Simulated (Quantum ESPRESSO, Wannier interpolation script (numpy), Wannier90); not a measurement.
# Turning the moments of 1T VSSe monolayer, part 2 of 2

The moments of 1T VSSe monolayer are set along different axes. Does the Hall vector follow them, and does its size change?

Quantum ESPRESSO and Wannier90; PBE, plane waves, spinors with spin–orbit coupling; Wannier interpolation.

So far. Step 3 (Relaxation): Over 3 geometries the lattice constant goes from 3.269 to 3.268 Å and the thickness between the outer atoms from 3.04 to 3.04 Å; the total force ends at 0.01 eV/Å. Step 4 (The state with spin–orbit coupling, Quantum ESPRESSO): The largest moment ends at 0.68 μB, far under the largest typed one.

## (8) Interpolation on dense meshes

Level of this step: Wannier interpolation of PBE plane-wave DFT on spinors with spin-orbit coupling, PseudoDojo norm-conserving fully relativistic potentials; rigid bands, intrinsic parts; majority spin along the axis (Wannier interpolation script (numpy)).

The Berry curvature peaks sharply where spin–orbit coupling splits states near the Fermi energy, so the sum is repeated on finer meshes, and a temperature smooths the occupation step.

A script takes Wannier90's subspace and gauge as they are, with no iterations of its own, and reads the exact spin matrices. Pairs of states closer than 0.02 eV are damped in the spin and orbital sums (the key broadening serves the optics alone). Meshes are rounded to multiples of the Wannier mesh, and the results are averaged over the point group, which imposes its zeros and equalities. The cell holds 16.1 Å along the normal, vacuum included. Logs give S/cm of that cell; tables and results give the sheet's conductance, and components with a current or field along the normal have no meaning. The axis is that of the majority spin, which the programs print as a positive magnetization.

The input, berry.in:

```
seed = w
model = wannier90
reduce_mesh = true
fermi_energy = 0.58897
temperature = 100
threads = 4
electrons = 17
moments = -0.000 -0.000 0.684  -0.000 0.000 -0.021  -0.000 0.000 -0.060
meshes = 60 60 1  125 125 1  185 185 1
outer_window = -14.07 22.7
frozen_window = -14.07 3.59
broadening = 0.1
plane = -0.5 -0.5 -0.0  1 0 0  0 1 0
plane_points = 61
node_window = 0.2
node_mesh = 14
filled_bands = 17
```

On the command line:

```console
$ python berry.py berry.in
```

The program printed:

```text
Wannier interpolation of Berry-phase quantities

 bands 94, functions 28, k-points 25 (5 5 1), neighbours 8
 states in the outer window: 80 to 92; frozen: 22 to 25
 subspace: Omega_I = 26.7628 A^2 [...]; least singular value of the projections 1.84e-01; [...]; share on the trial orbitals 0.9284
 total spread 38.3934 A^2
   n      centre (A)                     spread (A^2)
   1    0.0000    0.0000    7.0632     2.1672
   2    0.0000    0.0000    7.0122     2.2282
   3    0.0000    0.0000    8.1069     0.9292
   4    0.0000    0.0000    8.1046     1.0444
   5    0.0000   -0.0074    8.0957     0.9265
   6    0.0000   -0.0082    8.0920     0.9273
[...]
sums are averaged over 6 operations of the point group (3 with time reversal)
 Fermi level of the model for 17 electrons at 100 K: 0.6436 eV (+55 meV from the typed one)
 model ready after 2 s

 anomalous Hall conductivity at the Fermi level (S/cm)
   mesh            T = 0: yz          zx          xy    |  T: yz          zx          xy       seconds   points summed
   60   60    1          0.0         0.0        54.4  |         0.0         0.0        55.1       1.5      3600
  125  125    1          0.0         0.0        57.9  |         0.0         0.0        55.0       1.3      2925
  185  185    1          0.0         0.0        52.4  |         0.0         0.0        54.4       2.5      6175
 mesh 60 60 1: spin Hall z:xy x:yz y:zx      17.4       0.1      -1.3; orbital    -318.4       1.7     588.8; Nernst   0.000   0.000   0.049
 mesh 125 125 1: spin Hall z:xy x:yz y:zx      17.4       0.1      -1.3; orbital    -317.4       1.7     588.4; Nernst   0.000   0.000  -0.014
 mesh 185 185 1: spin Hall z:xy x:yz y:zx      17.1       0.1      -1.3; orbital    -318.0       1.7     589.6; Nernst   0.000   0.000   0.021
 largest part removed by the averaging on the shifted mesh 60 60 1 (noise of model and mesh): ahc 0, shc 0, ohc 5

 at the Fermi level, T = 100 K: states below 17.000, density of states 1.238 /eV a cell
 anomalous Nernst conductivity yz zx xy (A/(m K)):     0.000     0.000     0.021
 plasma energies xx yy zz (eV):    2.111    2.111    0.000
 spin moment of the model (muB):    0.000    0.000    0.729
 orbital moment about the atoms (muB):   0.0000   0.0000  -0.0060
 spin Hall conductivity ((hbar/e) S/cm); rows current, columns field
   x         3.6        0.0        0.0
             0.0       -3.6        0.1
             0.0        1.3        0.0
   y         0.0       -3.6       -0.1
            -3.6        0.0        0.0
            -1.3        0.0        0.0
   z         0.0       17.1        0.0
           -17.1        0.0        0.0
             0.0        0.0        0.0
 orbital (atom-centred) Hall conductivity ((hbar/e) S/cm); rows current, columns field
   x       -49.0        0.0        0.0
             0.0       49.0        1.7
             0.0     -589.6        0.0
   y         0.0       49.0       -1.7
            49.0        0.0        0.0
           589.6        0.0        0.0
   z         0.0     -318.0        0.0
           318.0        0.0        0.0
             0.0        0.0        0.0
 Berry curvature dipole D_ab:   0.0000   0.0025   0.0000  -0.0025   0.0000   0.0000   0.0000   0.0000   0.0000

[...]
curvature map on 61 x 61 points: largest |Omega| x y z (A^2)        3.7        3.7      141.9

 touching points of neighbouring bands within 0.2 eV: 0 found (0 s; the search isn't exhaustive)
    k (fractional)              lower band  E-EF (eV)  Chern number

 hybrid Wannier centres of the lowest 17 bands of the model
   normal  place   least direct gap (eV)   Chern number
   b3      0.0          0.137                  0

 done after 10 s
```

Wall time 10 s (4 threads of Arm Neoverse V1, shared host); peak memory 0.19 GiB; 27 s of CPU time.

Counting electrons on the dense mesh moves the Fermi energy by +55 meV from the typed one; the mesh and smearing of the self-consistent run and the miss of the model all enter. All sums of the script use the moved value.

The model follows the run's bands within 1.5 eV of the Fermi energy to 8.8 meV r.m.s. and 36 meV at worst, inside the 50 and 400 meV that were set as limits.

On the meshes from coarse to fine the Hall conductance at 100 K reads 0.228, 0.228 and 0.226 e²/h. The last step changes it by about 1 %, so at the Fermi energy the sum has settled for this model.

On the meshes from coarse to fine the spin Hall component z:xy at 100 K reads 0.072, 0.072 and 0.071 (hbar/e) e²/h. The value is small, and the last step changes it by about 0.001.

The flow of the hybrid Wannier centres of the lowest 17 bands gives Chern number 0; the Fermi energy cuts bands, so no quantised response follows.

T = 100 K, mesh [185, 185, 1]. Table of anomalous Hall conductivity, xy by shift of the Fermi energy, zero at the neutral filling:

shift of the Fermi energy (eV), anomalous Hall conductivity, xy (e²/h) and a bar from the least value:
```
    -1.50       0.12 ########
    -1.40       0.03 #######
    -1.35       0.02 #######
    -1.25       0.01 #######
    -1.20       0.00 #######
    -1.10       0.51 ###########
    -1.00      -0.04 ######
    -0.95      -0.04 ######
    -0.85      -0.33 ####
    -0.75      -0.06 ######
    -0.70      -0.04 ######
    -0.60       0.18 ########
    -0.55       0.27 #########
    -0.45       0.21 ########
    -0.35      -0.03 ######
    -0.30      -0.17 #####
    -0.20       0.07 #######
    -0.10       0.23 #########
    -0.05       0.23 #########
     0.00       0.23 #########
     0.05       0.21 ########
     0.10       0.18 ########
     0.20       0.07 #######
     0.30      -0.09 ######
     0.35      -0.01 ######
     0.45       0.16 ########
     0.55       2.11 ##########################
     0.60       2.56 ##############################
     0.70      -0.29 ####
     0.75      -0.30 ####
     0.85      -0.24 ####
     0.95      -0.13 #####
     1.00      -0.20 #####
     1.10      -0.33 ####
     1.20      -0.20 #####
     1.25       0.39 ##########
     1.35      -0.72 
     1.40       0.28 #########
     1.50      -0.26 ####
```

T = 100 K, mesh [185, 185, 1]. The spin Hall conductivity, z:xy by shift of the Fermi energy, zero at the neutral filling:

shift of the Fermi energy (eV), spin Hall conductivity, z:xy ((hbar/e) e²/h) and a bar from the least value:
```
    -1.50      0.123 ################
    -1.35      0.090 ##############
    -1.20      0.101 ###############
    -1.05      0.112 ###############
    -0.95      0.118 ###############
    -0.80      0.072 ##############
    -0.65      0.086 ##############
    -0.50      0.060 #############
    -0.35      0.012 ############
    -0.20      0.036 #############
    -0.05      0.075 ##############
     0.00      0.071 ##############
     0.05      0.061 #############
     0.20     -0.023 ##########
     0.35     -0.022 ##########
     0.50      0.051 #############
     0.65      0.194 ##################
     0.80      0.519 ##############################
     0.95     -0.050 #########
     1.05     -0.161 #####
     1.20     -0.112 #######
     1.35     -0.310 
     1.50     -0.128 #######
```

## (9) The state with spin–orbit coupling, Quantum ESPRESSO

The moments are set along another axis, and the chain is run anew.

Starting order: parallel moments, majority spin along (1.00, 0.00, 0.00).

The input, scf.in:

```
&control
  calculation = 'scf', prefix = 'w', outdir = './tmp', pseudo_dir = './pseudo'
/
&system
  ibrav = 0, nat = 3, ntyp = 3
  ecutwfc = 58
  occupations = 'smearing', smearing = 'fd', degauss = 0.003675
  nbnd = 49
  noncolin = .true., lspinorb = .true.
  starting_magnetization(1) = 0.231, angle1(1) = 90.0000, angle2(1) = 0.0000
/
&electrons
  conv_thr = 1e-09, mixing_beta = 0.4, mixing_mode = 'local-TF', electron_maxstep = 100
/
CELL_PARAMETERS angstrom
 3.26799452 0.00000000 0.00000000
 -1.63399726 2.83016627 0.00000000
 0.00000000 0.00000000 16.06000000
ATOMIC_SPECIES
 V 1.0 V.upf
 S 1.0 S.upf
 Se 1.0 Se.upf
ATOMIC_POSITIONS crystal
 V 0.00000000 0.00000000 0.50511847
 S 0.33333333 0.66666667 0.59208867
 Se 0.66666667 0.33333333 0.40279286
K_POINTS automatic
 7 7 1 0 0 0
```

On the command line:

```console
$ OMP_NUM_THREADS=1 mpirun -n 4 pw.x -nk 4 -in scf.in > scf.out
```

The program printed:

```text
[excerpt: banner, timings and solver notes left out]
[banner, memory and clock lines left out]
     bravais-lattice index     =            0
     lattice parameter (alat)  =       6.1756  a.u.
     unit-cell volume          =    1002.3870 (a.u.)^3
     number of atoms/cell      =            3
     number of atomic types    =            3
     number of electrons       =        35.00
[...]
xc contribution           =     -77.53061461 Ry
     ewald contribution        =     393.85517832 Ry
     total magnetization       =     0.73     0.00    -0.00 Bohr mag/cell
     absolute magnetization    =     0.99 Bohr mag/cell
     convergence has been achieved in  17 iterations
     XML data file, charge density, pseudopotentials, collected wavefunctions
                                        0.00s GPU  (     688 calls)
                                        0.00s GPU  (     688 calls)
[key lines of the parts left out:]
!    total energy              =    -412.08492757 Ry
the Fermi energy is     0.5896 ev
```

Run time: 2.9 min. Hardware: 4 MPI ranks; 12 min of CPU time.

This step gave:

* Fermi energy: 0.5896 eV
* magnetization: 0.73, 0, 0 μB
* absolute magnetization: 0.99 μB

The largest moment ends at 0.69 μB, far under the largest typed one.

## (10) Wannier90

Wannier90 is run for this member, with no localisation steps.

The input, w.win:

```
num_wann = 28
num_bands = 94
exclude_bands = 1-18
dis_win_max = 22.7
dis_froz_max = 3.59
dis_num_iter = 100
dis_conv_tol = 1e-7
dis_mix_ratio = 0.8
num_iter = 0
conv_tol = 1e-6
conv_window = 4
num_print_cycles = 50
guiding_centres = true
spinors = true
spn_formatted = true
write_u_matrices = true
begin projections
f=0.000000,0.000000,0.505118:s;d
f=0.333333,0.666667,0.592089:s;p
f=0.666667,0.333333,0.402793:s;p
end projections
begin unit_cell_cart
ang
 3.26799452 0.00000000 0.00000000
 -1.63399726 2.83016627 0.00000000
 0.00000000 0.00000000 16.06000000
end unit_cell_cart
begin atoms_frac
V 0.00000000 0.00000000 0.50511847
S 0.33333333 0.66666667 0.59208867
Se 0.66666667 0.33333333 0.40279286
end atoms_frac
mp_grid = 5 5 1
begin kpoints
 0.0000000000 0.0000000000 0.0000000000
 0.0000000000 0.2000000000 0.0000000000
 0.0000000000 0.4000000000 0.0000000000
 ... (the rest of the uniform mesh)
end kpoints
```

On the command line:

```console
$ OMP_NUM_THREADS=1 mpirun -n 4 wannier90.x w > wannier90.out
```

The program printed:

```text
[excerpt: banners, tables of k-points and intermediate centres left out]
                                    SYSTEM
                                    ------
                              Lattice Vectors (Ang)
                    a_1     3.267995   0.000000   0.000000
                    a_2    -1.633997   2.830166   0.000000
                    a_3     0.000000   0.000000  16.060000
                   Unit Cell Volume:     148.53842  (Ang^3)
                        Reciprocal-Space Vectors (Ang^-1)
                    b_1     1.922643   1.110038  -0.000000
[...]
 All done: wannier90 exiting
```

Wannier90's subspace iteration was stopped at its cap, which is common practice; the check of the interpolation is the first test of the model.

Read from the output:

* gauge-invariant spread: 26.73 Å²
* diagonal spread: 0.03831 Å²
* off-diagonal spread: 11.60 Å²
* total spread: 38.37 Å²

Interpolated by postw90 (geninterp) along a path through the zone, the model misses the run's bands near the Fermi energy by 8.3 meV r.m.s. (33 meV at most).

## (11) Sums over the zone

The same sums are made on Wannier90's model.

berry.in, as its differences from that of step 8:

```diff
@@ -3,3 +3,3 @@
 reduce_mesh = true
-fermi_energy = 0.58897
+fermi_energy = 0.58961
 temperature = 100
@@ -7,3 +7,3 @@
 electrons = 17
-moments = -0.000 -0.000 0.684  -0.000 0.000 -0.021  -0.000 0.000 -0.060
+moments = 0.685 0.000 0.000  -0.021 -0.000 0.000  -0.060 -0.000 0.000
 meshes = 60 60 1  125 125 1  185 185 1
```

On the command line:

```console
$ python berry.py berry.in
```

The program printed:

```text
Wannier interpolation of Berry-phase quantities

 bands 94, functions 28, k-points 25 (5 5 1), neighbours 8
 states in the outer window: 80 to 92; frozen: 22 to 25
 subspace: Omega_I = 26.7307 A^2 [...]; least singular value of the projections 1.84e-01; [...]; share on the trial orbitals 0.9284
 total spread 38.3700 A^2
   n      centre (A)                     spread (A^2)
   1   -0.0019   -0.0036    7.0364     2.1974
   2    0.0019   -0.0036    7.0364     2.1974
   3    0.0000    0.0000    8.1057     0.9871
   4    0.0000    0.0000    8.1057     0.9871
   5    0.0000   -0.0077    8.0937     0.9243
   6    0.0000   -0.0077    8.0937     0.9243
[...]
sums are averaged over 2 operations of the point group (0 with time reversal)
 Fermi level of the model for 17 electrons at 100 K: 0.6436 eV (+54 meV from the typed one)
 model ready after 3 s

 anomalous Hall conductivity at the Fermi level (S/cm)
   mesh            T = 0: yz          zx          xy    |  T: yz          zx          xy       seconds   points summed
   60   60    1         -1.9         0.0         0.0  |        -2.0         0.0         0.0       1.5      3600
  125  125    1         -2.0         0.0         0.0  |        -2.0         0.0         0.0       3.3      8125
  185  185    1         -2.0         0.0         0.0  |        -2.0         0.0         0.0       6.9     17575
 mesh 60 60 1: spin Hall z:xy x:yz y:zx     -27.9      -0.1      -0.7; orbital    -290.7       1.7     536.7; Nernst   0.000   0.000   0.000
 mesh 125 125 1: spin Hall z:xy x:yz y:zx     -26.5      -0.1      -1.1; orbital    -290.0       1.8     542.1; Nernst   0.001   0.000   0.000
 mesh 185 185 1: spin Hall z:xy x:yz y:zx     -27.3      -0.1      -1.0; orbital    -284.8       1.8     531.0; Nernst   0.001   0.000   0.000
 largest part removed by the averaging on the shifted mesh 60 60 1 (noise of model and mesh): ahc 1, shc 1, ohc 3

 at the Fermi level, T = 100 K: states below 17.000, density of states 1.246 /eV a cell
 anomalous Nernst conductivity yz zx xy (A/(m K)):     0.001     0.000     0.000
 plasma energies xx yy zz (eV):    2.127    2.128    0.000
 spin moment of the model (muB):    0.730    0.000    0.000
 orbital moment about the atoms (muB):  -0.0116   0.0000   0.0000
 spin Hall conductivity ((hbar/e) S/cm); rows current, columns field
   x        -1.3        0.0        0.0
             0.0        1.3       -0.1
             0.0       -0.1        0.0
   y         0.0       -8.5       -0.1
            -8.6        0.0        0.0
            -1.0        0.0        0.0
   z         0.0      -27.3        0.0
            27.7        0.0        0.0
            -0.3        0.0        0.0
 orbital (atom-centred) Hall conductivity ((hbar/e) S/cm); rows current, columns field
   x       -23.5        0.0        0.0
             0.0       22.9        1.8
             0.0     -531.6       -0.1
   y         0.0       24.3       -1.5
            23.9        0.0        0.0
           531.0        0.0        0.0
   z         0.0     -284.8        0.3
           284.3        0.0        0.0
            -0.1        0.0        0.0
 Berry curvature dipole D_ab:   0.0000   0.0026   0.0003  -0.0026   0.0000   0.0000   0.0000   0.0000   0.0000

[...]
curvature map on 61 x 61 points: largest |Omega| x y z (A^2)        3.6        3.6       35.1

 touching points of neighbouring bands within 0.2 eV: 0 found (0 s; the search isn't exhaustive)
    k (fractional)              lower band  E-EF (eV)  Chern number

 hybrid Wannier centres of the lowest 17 bands of the model
   normal  place   least direct gap (eV)   Chern number
   b3      0.0          0.153                  0

 done after 17 s
```

Wall time 18 s (4 threads); peak memory 0.19 GiB; 58 s of CPU time.

Counting electrons on the dense mesh moves the Fermi energy by +54 meV from the typed one; the mesh and smearing of the self-consistent run and the miss of the model all enter. All sums of the script use the moved value.

The model follows the run's bands within 1.5 eV of the Fermi energy to 8.3 meV r.m.s. and 33 meV at worst, inside the 50 and 400 meV that were set as limits.

The flow of the hybrid Wannier centres of the lowest 17 bands gives Chern number 0; the Fermi energy cuts bands, so no quantised response follows.

The magnetic point group allows no Hall current in the plane, so the Hall and Nernst sums vanish at every filling.

## (12) Trends

| run | Hall conductance, xy (e²/h) | miss along the path near the Fermi energy, r.m.s. (eV) |
| --- | --- | --- |
| spin along (0.00, 0.00, 1.00) | 0.226 | 0.0088 |
| spin along (1.00, 0.00, 0.00) | 0 | 0.0083 |

| run | least direct gap of the model (eV) | Chern number |
| --- | --- | --- |
| spin along (0.00, 0.00, 1.00) | 0.137 | 0 |
| spin along (1.00, 0.00, 0.00) | 0.153 | 0 |

## (13) Summary of results

```yaml
hall_conductance_xy_spin_along_0p00_0p00_1p00: 0.226 e²/h
hall_conductance_xy_spin_along_1p00_0p00_0p00: 0 e²/h
```

What this shows: The sheet's Hall conductance is 0.226 e²/h with the spin along the normal and 0 e²/h with it in the plane, where the symmetry of this direction forbids it at every filling. The Chern number of the lowest bands stays 0 over the series. The free energy is lowest for spin along (1.00, 0.00, 0.00), by 0.14 meV a cell; on these meshes that difference is a rough guide at best. Only the intrinsic part is computed; wherever there are carriers, scattering adds side-jump and skew parts of either sign. The moments ended far under the typed ones, so the state and its Hall response may hang strongly on the settings.

[Logs and program files are shortened in this print: banners, set-up blocks, solver, clock and traceback lines can be left out without a mark of their own.]

[Logs are printed without paths, hosts, clocks, repeated set-up lines and the standing remarks that a program may print on its own settings, such as how far it seeks lower states.]

[Hosts, paths, dates, database ids (printed as entryN), source tags and the programs' standing remarks are cut or masked in the printed files.]

[Where a cell is said to come from a database of computed structures, the database is the Materials Project.]

[Lattice constants of own cells that a recipe calls measured were typed without a cited source.]

[This study's Quantum ESPRESSO runs used version 7.5.]
